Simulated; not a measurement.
## SnSeS monolayer, Janus: phonon inputs changed

Which inputs matter for the phonons of SnSeS monolayer, Janus, and which break the run?

Method: DFT LDA, scalar-relativistic, plane waves, PAW.

### 1. The structure

The cell holds 3 atoms: 1 Sn, 1 S and 1 Se. Its edges and angles: a = 3.694 Å, b = 3.694 Å, c = 30.000 Å, α = 90.0°, β = 90.0°, γ = 120.0°. Vacuum lies along c.

### 2. Zone-centre response

The cell comes from relaxations at this level that are not shown. The zone centre comes first: it holds the modes that light can see, as far as symmetry allows. The response to a homogeneous field gives the Born charges and the dielectric tensor, and its change with displacement the Raman tensors.

The input, input.yaml:

```yaml
crystal:
  lattice:
    - [3.693866742, 0.0, 0.0]
    - [-1.846933371, 3.1989824368, 0.0]
    - [0.0, 0.0, 30.0]
  atoms:
    - { symbol: Sn, position: [0.0, 0.0, 0.3339030727] }
    - { symbol: S, position: [0.3333333333, 0.6666666667, 0.3821444804] }
    - { symbol: Se, position: [0.6666666667, 0.3333333333, 0.2806191135] }
  periodic: [true, true, false]
kpoints:
  mp_grid: { grid: [12, 12, 1] }
hamiltonian:
  xc: lda
scf:
  occupations: { method: fixed }
output:
  eigenvalues: true
phonons:
  method: dfpt
  dielectric: true
  raman: true
```

Launch:

```
$ dft run input.yaml --threads 8 --pin off --max-ram 14336MiB --backend cpu --events-out ev --progress --plain --runs-dir out
```

Numbers of over 12 decimals in the logs are rounded to 6 here.

The log of the run:

```text
Warning: phonons.dielectric: true without phonons.rigid_motions: the static dielectric tensor ε⁰ will be withheld (ε∞, Z* and the rows of modes are given); for a crystal or a slab, whose only rigid motions are the translations, set phonons.rigid_motions: translations
Engine: dft, x86_64-unknown-linux-gnu
Pseudopotentials: kind: paw
Pseudopotential: Sn, paw, valence charge 14, recommended cutoff 420 eV (normal), Sn.paw
Pseudopotential: S, paw, valence charge 6, recommended cutoff 420 eV (normal), S.paw
Pseudopotential: Se, paw, valence charge 16, recommended cutoff 420 eV (normal), Se.paw
Functional definition: SPW92
  exchange = slater_x
  correlation = pw_c
Crystal: 3 atoms, lattice volume = 354.498 Å³
Basis set: ecut = 420 eV, 6977 PW (Γ), exchange–correlation on 50×50×432 points (8 copies of the dense FFT grid, shifted against one another)
Bands: 22, of which v1, the nominal top of the filled ones, is band 18 counted from 1 (17 counted from 0)
Symmetry: 6 space group operations
k-points: 43 of 144 (irreducible under 2 space group operations, time reversal used)
Non-local potential: Sn, projectors of the file, l = 0: 2, l = 1: 2, l = 2: 2, l = 3: 2
Non-local potential: S, projectors of the file, l = 0: 2, l = 1: 2, l = 2: 2
Non-local potential: Se, projectors of the file, l = 0: 2, l = 1: 2, l = 2: 3, l = 3: 1
PAW form: soft (Blöchl's): semilocal exchange-correlation on the pseudo side does not see the compensation charge
PAW frozen core: Sn, regenerated for the run's functional, and the local potential with it (the file was generated under x = pbe(κ = 0.804, μ = 0.219515), c = pbe(β = 0.066725))
PAW frozen core: S, regenerated for the run's functional, and the local potential with it (the file was generated under x = pbe(κ = 0.804, μ = 0.219515), c = pbe(β = 0.066725))
PAW frozen core: Se, regenerated for the run's functional, and the local potential with it (the file was generated under x = pbe(κ = 0.804, μ = 0.219515), c = pbe(β = 0.066725))
PAW one-centre angular grid: Sn, 590 points (default); XC on 64 Gauss nodes
PAW one-centre angular grid: S, 110 points (default); XC on 64 Gauss nodes
PAW one-centre angular grid: Se, 590 points (default); XC on 64 Gauss nodes
Initial density: superposition of atomic densities (neutral atoms: chi_scale 0, normalization atom), corrected by the library's trained network
Initial wavefunctions: pseudopotential atomic-orbital guess
Functional: x = slater, c = lda
SCF iter   1: F=—  HF=-12133.250346 eV  |F-HF|=—  |Δ(HF+E_count)|=         —  Δρ=3.52e-3  dr2=1.10e-1  ethr=1.77e-3  ⟨swp⟩=7.7  Hψ=5018  notcnv=0  defer=87
preconditioner: auto → none  [insulator: Δε(μ)=0.918 eV  Ē_g=15.716 eV  n_scr=16 (ndim 8)  ℏωp=10.1 eV  f_vac=0.775  ε∞_Penn≈1.4]
SCF iter   2: F=—  HF=-12133.346242 eV  |F-HF|=—  |Δ(HF+E_count)|=   9.59e-2  Δρ=5.12e-3  dr2=1.08e0  ethr=3.06e-4  ⟨swp⟩=7.3  Hψ=2718  notcnv=0  defer=89  recentre
SCF iter   3: F=—  HF=-12133.236650 eV  |F-HF|=—  |Δ(HF+E_count)|=   1.10e-1  Δρ=2.15e-3  dr2=3.21e-2  ethr=3.06e-4  ⟨swp⟩=6.7  Hψ=2041  notcnv=0  defer=86
SCF iter   4: F=—  HF=-12133.231743 eV  |F-HF|=—  |Δ(HF+E_count)|=   4.91e-3  Δρ=6.36e-4  dr2=8.64e-4  ethr=8.92e-5  ⟨swp⟩=3.3  Hψ=1735  notcnv=0  defer=86
SCF iter   5: F=—  HF=-12133.231915 eV  |F-HF|=—  |Δ(HF+E_count)|=   1.72e-4  Δρ=1.89e-4  dr2=9.17e-5  ethr=2.40e-6  ⟨swp⟩=3.5  Hψ=1909  notcnv=0  defer=86
SCF iter   6: F=—  HF=-12133.231985 eV  |F-HF|=—  |Δ(HF+E_count)|=   6.95e-5  Δρ=5.47e-5  dr2=1.05e-5  ethr=2.55e-7  ⟨swp⟩=2.8  Hψ=1782  notcnv=0  defer=86
SCF iter   7: F=—  HF=-12133.231988 eV  |F-HF|=—  |Δ(HF+E_count)|=   3.14e-6  Δρ=1.20e-5  dr2=6.94e-7  ethr=2.90e-8  ⟨swp⟩=2.9  Hψ=1760  notcnv=0  defer=86
SCF iter   8: F=—  HF=-12133.232034 eV  |F-HF|=—  |Δ(HF+E_count)|=   4.59e-5  Δρ=4.66e-6  dr2=1.37e-7  ethr=1.93e-9  ⟨swp⟩=3.2  Hψ=1849  notcnv=0  defer=84
SCF iter   9: F=—  HF=-12133.232034 eV  |F-HF|=—  |Δ(HF+E_count)|=   5.41e-9  Δρ=1.98e-6  dr2=1.02e-8  ethr=3.82e-10  ⟨swp⟩=3.4  Hψ=1741  notcnv=0  defer=84
SCF iter  10: F=—  HF=-12133.232034 eV  |F-HF|=—  |Δ(HF+E_count)|=   4.29e-9  Δρ=3.71e-7  dr2=6.88e-10  ethr=2.83e-11  ⟨swp⟩=2.7  Hψ=1696  notcnv=0  defer=84
SCF iter  11: F=—  HF=-12133.232034 eV  |F-HF|=—  |Δ(HF+E_count)|=  4.98e-10  Δρ=7.85e-8  dr2=1.21e-10  ethr=1.00e-12  ⟨swp⟩=24.8  Hψ=9825  notcnv=0
SCF iter  12: F=-12133.232034 eV  HF=-12133.232034 eV  |F-HF|=1.26e-10  |Δ(HF+E_count)|=  4.55e-11  Δρ=5.34e-8  dr2=7.54e-11  ethr=1.00e-12  ⟨swp⟩=8.4  Hψ=4788  notcnv=0
SCF 1 converged in 12 iterations: F = -12133.232034 eV  dr2 = 7.54e-11
  greatest PAW one-centre occupation: 1.000 electrons in one spin orbital (limit 2), on the Se atom at site 2 (counted from 0), in its partial waves of l = 2
DFPT response loops at Γ: preconditioner auto → none (the input reference at scf.mixing.eps_inf says where Resta's filter doesn't serve); β = 0.50; Broyden in place of MSR1
── the response to a field inside a basis, on 16×16×2 k-points: an SCF that follows is theirs, and a resumed run solves both again ──
Bands: 19, of which v1, the nominal top of the filled ones, is band 18 counted from 1 (17 counted from 0)
k-points: 136 of 512 (irreducible under 2 space group operations, time reversal used)
Initial density: handed on by an earlier stage of this run
Initial wavefunctions: pseudopotential atomic-orbital guess (no wavefunctions were taken with the density)
Eigensolver: Dense (136 Hₖ)
SCF iter   1: F=—  HF=-12133.225507 eV  |F-HF|=—  |Δ(HF+E_count)|=         —  Δρ=4.83e-5  dr2=2.34e-6  ethr=1.00e-1
preconditioner: auto → none  [insulator: Δε(μ)=0.864 eV  Ē_g=7.058 eV  n_scr=16 (ndim 8)  ℏωp=7.9 eV  f_vac=0.773  ε∞_Penn≈2.2]
SCF iter   2: F=—  HF=-12133.225508 eV  |F-HF|=—  |Δ(HF+E_count)|=   3.53e-7  Δρ=2.41e-5  dr2=8.09e-7  ethr=6.51e-9
SCF iter   3: F=—  HF=-12133.225509 eV  |F-HF|=—  |Δ(HF+E_count)|=   1.42e-6  Δρ=1.76e-5  dr2=1.05e-5  ethr=2.25e-9  recentre
SCF iter   4: F=—  HF=-12133.225508 eV  |F-HF|=—  |Δ(HF+E_count)|=   1.09e-6  Δρ=6.42e-6  dr2=2.53e-7  ethr=2.25e-9
SCF iter   5: F=—  HF=-12133.225508 eV  |F-HF|=—  |Δ(HF+E_count)|=   1.10e-9  Δρ=1.24e-6  dr2=3.04e-9  ethr=7.02e-10
SCF iter   6: F=—  HF=-12133.225508 eV  |F-HF|=—  |Δ(HF+E_count)|=  2.67e-10  Δρ=3.27e-7  dr2=6.38e-10  ethr=8.44e-12
SCF iter   7: F=-12133.225508 eV  HF=-12133.225508 eV  |F-HF|=7.28e-12  |Δ(HF+E_count)|=  1.55e-10  Δρ=1.02e-7  dr2=1.97e-11  ethr=1.77e-12
SCF 1 converged in 7 iterations: F = -12133.225508 eV  dr2 = 1.97e-11
DFPT response loops at Γ: mixed as the last ones told, above
DFPT response loops at Γ: mixed as the last ones told, above
SCF converged after 12 iterations
Free energy (F): -12133.232034 eV
Harris-Foulkes:  -12133.232034 eV  (|F-HF|=1.26e-10)
Internal energy: -12133.232034 eV  (E = F + TS)
E sigma→0 (E₀):  -12133.232034 eV
Fermi energy:    -6.297110 eV
--- Per-component energies (eV) ---
  E_band       = -989.214912
  E_kinetic    = 415.557493
  E_local      = -63875.926428  (includes V_loc(G=0)·N_el)
  E_nonlocal   = -585.958518
  E_hartree    = 31747.854289
  E_xc         = -577.348674
  E_vxc        = -283.359436  (∫ρ·V_xc dr)
  E_paw        = -6395.857504  (= ΣΔE_a)
  E_vpaw       = -155.235733  (= ΣTr[D̂ρ^β])
  E_aug_tail   = -0.000610  (compensation charges beyond the density's cutoff)
  E_ewald      = 27135.652460
  E_core_change = 2.795458  (= ΣΔE_core)
  E_smearing   = -0.000000  (= −TS)
  E_closure    = 0.000000  (closes the sum)
  Σ components = -12133.232034   (vs F -12133.232034, Δ=0.00e0)
--- Band table (eV; the first three rows and the last of 43) ---
  k-point 0: bands = [... 14 lower, -7.2574, -7.2574, -6.2971, -6.2971, -4.5507, -3.0839, -1.5121, -1.5121]
  k-point 1: bands = [... 14 lower, -7.5894, -7.4250, -6.7886, -6.3085, -4.1783, -2.6204, -1.6868, -1.3317]
  k-point 2: bands = [... 14 lower, -7.8076, -7.6916, -7.4582, -6.3777, -3.9041, -2.3140, -1.1994, -0.9093]
  k-point 42: bands = [... 14 lower, -9.9759, -9.0288, -7.7383, -6.9748, -4.2023, -1.3640, -0.5643, 0.0625]
--- Phonons (Γ-DFPT): 6 representative perturbations + reference, on 43 of 144 k-points (Σ response iterations 27) ---
  k mesh reduced under 2 symmetry operations, with k and −k counted as one. Each operation leaves every solved perturbation unchanged. A smaller set is not considered because the run solves the response to a homogeneous field
  ASR residual: 1.597e-4 → 0.000e0 eV/Å²; symmetrization residual: 2.741e-5 eV/Å²
  ASR residual per site (eV/Å²): 5.55e-5 1.60e-4 8.93e-5
  Γ frequencies (cm⁻¹): 0.00 0.00 0.00 136.25 136.25 192.03 192.03 225.47 329.51
  ε∞ (high-frequency dielectric tensor):
        2.817165     0.000000     0.000000
        0.000000     2.817165    -0.000000
        0.000000    -0.000000     1.167930
  α∞ (the layer's polarisability for a field applied outside it; Å, Gaussian; ε∞ is over the cell's 30.000 Å):
        4.338161     0.000000     0.000000
        0.000000     4.338161    -0.000000
        0.000000    -0.000000     0.400904
  ε⁰ (static dielectric tensor): not given — the deck does not say what the cell's rigid motions are, and on a molecule in a box or a wire the rigid rotations would enter the sum over the modes at Γ. For a crystal or a slab, whose only rigid motions are the translations, set phonons.rigid_motions: translations.
  Born effective charges Z* (e; rows j = field, columns β = displacement):
    site 0:
         4.85513    0.00000    0.00000
        -0.00000    4.85513    0.00000
         0.00000    0.00000    0.31093
    site 1:
        -2.39069   -0.00000    0.00000
         0.00000   -2.39069   -0.00000
         0.00000    0.00000   -0.17129
    site 2:
        -2.46444    0.00000   -0.00000
        -0.00000   -2.46444   -0.00000
         0.00000   -0.00000   -0.13964
  Z* charge neutrality: 2.350e-3 e pre-enforcement
  solved inside a basis spanned on kpoints, on 16×16×2 k-points: ε∞ is read to err by 9.5e-3, Z* by 2.2e-2 e (field_mesh: kpoints solves on kpoints); Z* is corrected for what the basis lacks
  Raman tensors (in the event stream and the table raman_tensors.tsv): an entry may err by 8.3e0 Å², one of the second-order susceptibility by 4.0e0 pm/V (basis, points and sum rule); their sum over the sites missed zero by 8.336e-5 Å² ahead of its enforcement
  optical modes at Γ without the LO–TO term, one row a degenerate level:
      ω (cm⁻¹)  modes    IR ((D/Å)²/amu)  static Raman (Å⁴/amu)  depolarisation
        136.25      2             3.4846                28.5803           0.750
        192.03      2            17.4522                 0.2391           0.750
        225.47      1             0.0034              1089.6472           0.117
        329.51      1             0.0422                11.2187           0.074
```

Elapsed: 3.5 min, on 8 threads of Intel Xeon 6975P-C (Granite Rapids), shared host; peak memory 3.5 GiB.

The column dr2 measures how far the density is from self-consistency, as an energy; F and HF (Harris–Foulkes) agree once it is small.

This step gave:

| Property | Result |
| --- | --- |
| gap on the k-mesh | 0.8435 eV |
| sum-rule residual before enforcement | 1.60e-4 eV/Å² |
| miss of the charge sum rule | 0.002350 e |
| estimated error of the dielectric tensor | 0.009460 |
| estimated error of the Born charges | 0.02199 e |
| point group | 3m |
| area per atom | 3.939 Å² |
| highest optical mode at the zone centre (no LO-TO term) | 329.5 cm⁻¹ |
| lowest optical zone-centre mode | 136.2 cm⁻¹ |
| largest Born charge (third of the trace) | 3.340 e |

Without the LO-TO term. Patterns of degenerate modes are one choice out of their space. Modes at Γ, with each element's share of the kinetic energy:

```csv
mode,frequency (cm⁻¹),symmetry,Sn %,S %,Se %
1,0.0,acoustic,52,14,34
2,0.0,acoustic,52,14,34
3,0.0,acoustic,52,14,34
4,136.2,E,22,14,65
5,136.2,E,22,14,65
6,192.0,E,27,72,1
7,192.0,E,27,72,1
8,225.5,A1,19,18,64
9,329.5,A1,30,68,2
```

Displacements in mode 5 (136.2 cm⁻¹), the largest set to 1:
```
Sn1 -0.47  0.00  0.00
S2  -0.72  0.00  0.00
Se3  1.00  0.00  0.00
```

Displacements in mode 9 (329.5 cm⁻¹), the largest set to 1:
```
Sn1  0.00  0.00 -0.34
S2   0.00  0.00  1.00
Se3  0.00  0.00  0.11
```

Before it was imposed, the acoustic sum rule was missed by 1.6e-4 eV/Å² and the charge sum rule by 0.0023 e. Small misses are needed for a sound result but don't prove that mesh and cutoff are converged. The lowest optical mode is real, 136 cm⁻¹.

### 3. The dispersion

Stability and thermal properties need the whole zone. Linear response on a 6×6×1 q mesh gives force constants as far as a supercell of that size would, and the tensors from the zone-centre run are typed in so that the long-range dipole term is interpolated apart.

input.yaml, the sections that differ from step 2:

```yaml
phonons:
  method: dfpt
  qmesh: [6, 6, 1]
  temperatures: { t_max: 1000, t_step: 50 }
  qpath:
    path:
      - [0.0, 0.0, 0.0]
      - [0.5, 0.0, 0.0]
      - [0.33333333, 0.33333333, 0.0]
      - [0.0, 0.0, 0.0]
    npoints: 10
  isolated: true
  non_analytic_term:
    high_frequency_dielectric_tensor: [[2.8172, 0.0, 0.0], [0.0, 2.8172, 0.0], [0.0, 0.0, 1.1679]]
    born_effective_charges:
      - { species: Sn, tensor: [[4.8551, 0.0, 0.0], [0.0, 4.8551, 0.0], [0.0, 0.0, 0.3109]] }
      - { species: S, tensor: [[-2.3907, 0.0, 0.0], [0.0, -2.3907, 0.0], [0.0, 0.0, -0.1713]] }
      - { species: Se, tensor: [[-2.4644, 0.0, 0.0], [0.0, -2.4644, 0.0], [0.0, 0.0, -0.1396]] }
    source: "zone-centre run at this cell"
# crystal, kpoints, hamiltonian, scf, output: as in step 2
```

The log of the run:

```text
Warning: phonons: the dynamical matrix that this run interpolates holds no multipole term above the dipole-dipole one, and a site of this crystal is no centre of inversion, so its interpolated transverse optical and acoustic branches and sound speeds can stay off near Gamma, and the density of states and the thermodynamics with them. What a run solves at a wave vector of phonons.qpoints, Gamma apart, where the deck admits one, is free of this, and under fd what a larger phonons.supercell samples
[...]
Crystal: 3 atoms, lattice volume = 354.498 Å³
Basis set: ecut = 420 eV, 6977 PW (Γ), exchange–correlation on 50×50×432 points (8 copies of the dense FFT grid, shifted against one another)
Bands: 22, of which v1, the nominal top of the filled ones, is band 18 counted from 1 (17 counted from 0)
Symmetry: 6 space group operations
k-points: 19 of 144 (time reversal used)
[...]
SCF iter   1: F=—  HF=-12133.250259 eV  |F-HF|=—  |Δ(HF+E_count)|=         —  Δρ=3.52e-3  dr2=1.10e-1  ethr=1.77e-3  ⟨swp⟩=7.7  Hψ=2208  notcnv=0  defer=37
[...]
SCF iter  12: F=-12133.232034 eV  HF=-12133.232034 eV  |F-HF|=3.64e-11  |Δ(HF+E_count)|=  7.28e-12  Δρ=2.13e-8  dr2=5.54e-12  ethr=1.00e-12  ⟨swp⟩=22.4  Hψ=3789  notcnv=0
SCF 1 converged in 12 iterations: F = -12133.232034 eV  dr2 = 5.54e-12
[...]
NSCF: frozen V_eff on 19 k-points
[...]
DFPT response loops at q = (0, 0, 0) (fractional): preconditioner auto → none (the input reference at scf.mixing.eps_inf says where Resta's filter doesn't serve); β = 0.50; Broyden in place of MSR1
[...]
SCF converged after 12 iterations
Free energy (F): -12133.232034 eV
[...]
Internal energy: -12133.232034 eV  (E = F + TS)
E sigma→0 (E₀):  -12133.232034 eV
Fermi energy:    -6.297109 eV
[...]
--- Band table (eV; the first three rows and the last of 19) ---
  k-point 0: bands = [... 14 lower, -7.2574, -7.2574, -6.2971, -6.2971, -4.5507, -3.0839, -1.5121, -1.5121]
  k-point 1: bands = [... 14 lower, -7.5894, -7.4250, -6.7886, -6.3085, -4.1783, -2.6204, -1.6869, -1.3317]
  k-point 2: bands = [... 14 lower, -7.8076, -7.6916, -7.4582, -6.3777, -3.9041, -2.3140, -1.1994, -0.9093]
  k-point 18: bands = [... 14 lower, -10.1948, -9.9306, -7.4209, -7.2601, -4.3104, -0.9348, -0.8331, 0.5094]
--- Phonons (Γ-DFPT): 6 representative perturbations + reference (Σ response iterations 24) ---
  ASR residual: 8.010e-5 → 0.000e0 eV/Å²; symmetrization residual: 2.590e-5 eV/Å²
  ASR residual per site (eV/Å²): 2.62e-5 8.01e-5 2.84e-5
  Γ frequencies (cm⁻¹): 0.00 0.00 0.00 136.25 136.25 192.03 192.03 225.47 329.51
--- Phonons (arbitrary-q DFPT): 7 irreducible q on the 6×6×1 mesh ---
  q = [0.0000, 0.0000, 0.0000] (star 1, of the zone-centre solve; hermiticity 2.84e-6, symmetrization 3.24e-12): -0.00 -0.00 0.00 136.25 136.25 192.03 192.03 225.47 329.51
  q = [0.0000, 0.1667, 0.0000] (star 6, 9 solved perturbations on 78 of 144 k-point pairs; hermiticity 2.78e-6, symmetrization 1.55e-10): 18.83 44.83 76.57 136.48 169.13 195.56 215.79 254.61 307.14
[...]
q = [0.1667, 0.1667, 0.0000] (star 6, 6 solved perturbations in 666 linear systems a pass and spin channel, the states on 144 of 144 k-point pairs; hermiticity 1.02e-6, symmetrization 9.46e-11): 38.63 80.72 107.99 146.56 178.75 196.12 217.34 253.92 290.93
[...]
sum rule: each row above includes the acoustic sum rule's correction from the zone centre's row sums; it moved no ω² by more than (0.82 cm⁻¹)²
  mesh force constants: q→R imaginary residual 1.44e-16; ASR residual 8.010e-5 → 0.000e0 eV/Å²; symmetrization residual 2.665e-15 eV/Å²
  interpolated dispersion: 31 rows × 9 modes
  density of states and harmonic sums: on the 24×24×1 q-mesh, interpolated from the force constants of a 6×6×1 supercell (with the dipole–dipole term of supplied tensors)
  largest difference from the sums on the solved wave vectors: F 2.56e-2 eV, S 3.15e-5 and C_V 5.83e-6 eV/K
  zero-point energy: 0.094123 eV/cell   skipped modes (ω ≤ 0): 4, of them read as no rigid motion or as one in doubt: 1 (1.042e-2 modes/cell left out, lowest -2.79 cm⁻¹)   left out of the sums: 1.74e-3 of the cell's modes: C_V's classical limit lies that fraction below 3 k_B per atom; for a crystal, a wire or a layer, F and S can be off by more, and a phonons.interpolated_qmesh denser along its periods is the remedy for the sampling
```

Run time: 4.6 min. Hardware: 8 threads; peak memory 2.9 GiB.

Numbers from this step:

```
sum-rule residual before enforcement                    : 8.01e-5 eV/Å²
lowest frequency on the path                            : -2.816 cm⁻¹
highest frequency on the path or at a solved wavevector : 329.5 cm⁻¹
lowest mode on the q mesh (acoustic modes at Γ apart)   : 18.83 cm⁻¹
```

Frequencies (cm⁻¹) solved at each irreducible wavevector; negative means imaginary. Frequencies by wavevector, by row:

```csv
q in reciprocal lattice units,star,mode 1,mode 2,mode 3,mode 4,mode 5,mode 6,mode 7,mode 8,mode 9
0 0 0,1,0,0,0,136.2,136.2,192,192,225.5,329.5
0 0.1667 0,6,18.8,44.8,76.6,136.5,169.1,195.6,215.8,254.6,307.1
0 0.3333 0,6,47.3,70.4,126.3,134.1,181.2,201.6,207.1,258.4,290.4
0 -0.5 0,3,61.9,77.7,133.3,139.5,174.3,204.4,209.6,261.2,285.8
0.1667 0.1667 0,6,38.6,80.7,108,146.6,178.8,196.1,217.3,253.9,290.9
0.1667 0.3333 0,12,57.8,99.8,130.1,150.4,174.1,196.1,225.1,255.8,281.5
0.3333 0.3333 0,2,61.2,116.5,134.1,161.4,169.1,187.9,241.4,250.1,276.1
```

Symmetry leaves 7 wavevectors to solve. The lowest mode among them, the acoustic zeros apart, lies at q = (0, 0.167, 0) and is real, 18.8 cm⁻¹.

### 4. Test: finite displacements in a 5×5×3 supercell

The change under test: finite displacements in a 5×5×3 supercell. Against the base run the input also has no typed dielectric and Born tensors and a cap on SCF iterations.

input.yaml, the sections that differ from step 3:

```yaml
scf:
  occupations: { method: fixed }
  max_iter: 50
phonons:
  method: fd
  supercell: [5, 5, 3]
  temperatures: { t_max: 1000, t_step: 50 }
  qpath:
    path:
      - [0.0, 0.0, 0.0]
      - [0.5, 0.0, 0.0]
      - [0.33333333, 0.33333333, 0.0]
      - [0.0, 0.0, 0.0]
    npoints: 10
# crystal, kpoints, hamiltonian, output: as in step 3
```

The log of the run:

```text
Error: 2 input errors — fix all and re-run
  1. invalid value for `phonons.supercell`: axis 0: the count 5 must divide kpoints.mp_grid.grid dimension 12 — the displaced supercells solve the k-mesh folded onto them, whose points must be the deck's own; the next dimension that the batch's repeats divide is 15
  2. invalid value for `phonons.supercell`: axis 1: the count 5 must divide kpoints.mp_grid.grid dimension 12 — the displaced supercells solve the k-mesh folded onto them, whose points must be the deck's own; the next dimension that the batch's repeats divide is 15
```

Elapsed: 0.02 s, on 8 threads; peak memory 0.045 GiB.

The program refused the input before any cycle.

The program's message: “Error: 2 input errors — fix all and re-run
  1. invalid value for `phonons.supercell`: axis 0: the count 5 must divide kpoints.mp_grid.grid dimension 12 — the displaced supercells solve the k-mesh fol …”

The fault put into the input: a supercell that doesn't divide the k mesh.

(Continued in part 2 of 2.)

[Logs are printed without paths, hosts, clocks, repeated set-up lines and the standing remarks that a program may print on its own settings, such as how far it seeks lower states.]

[Hosts, paths, dates, database ids (printed as entryN), source tags and the programs' standing remarks are cut or masked in the printed files.]
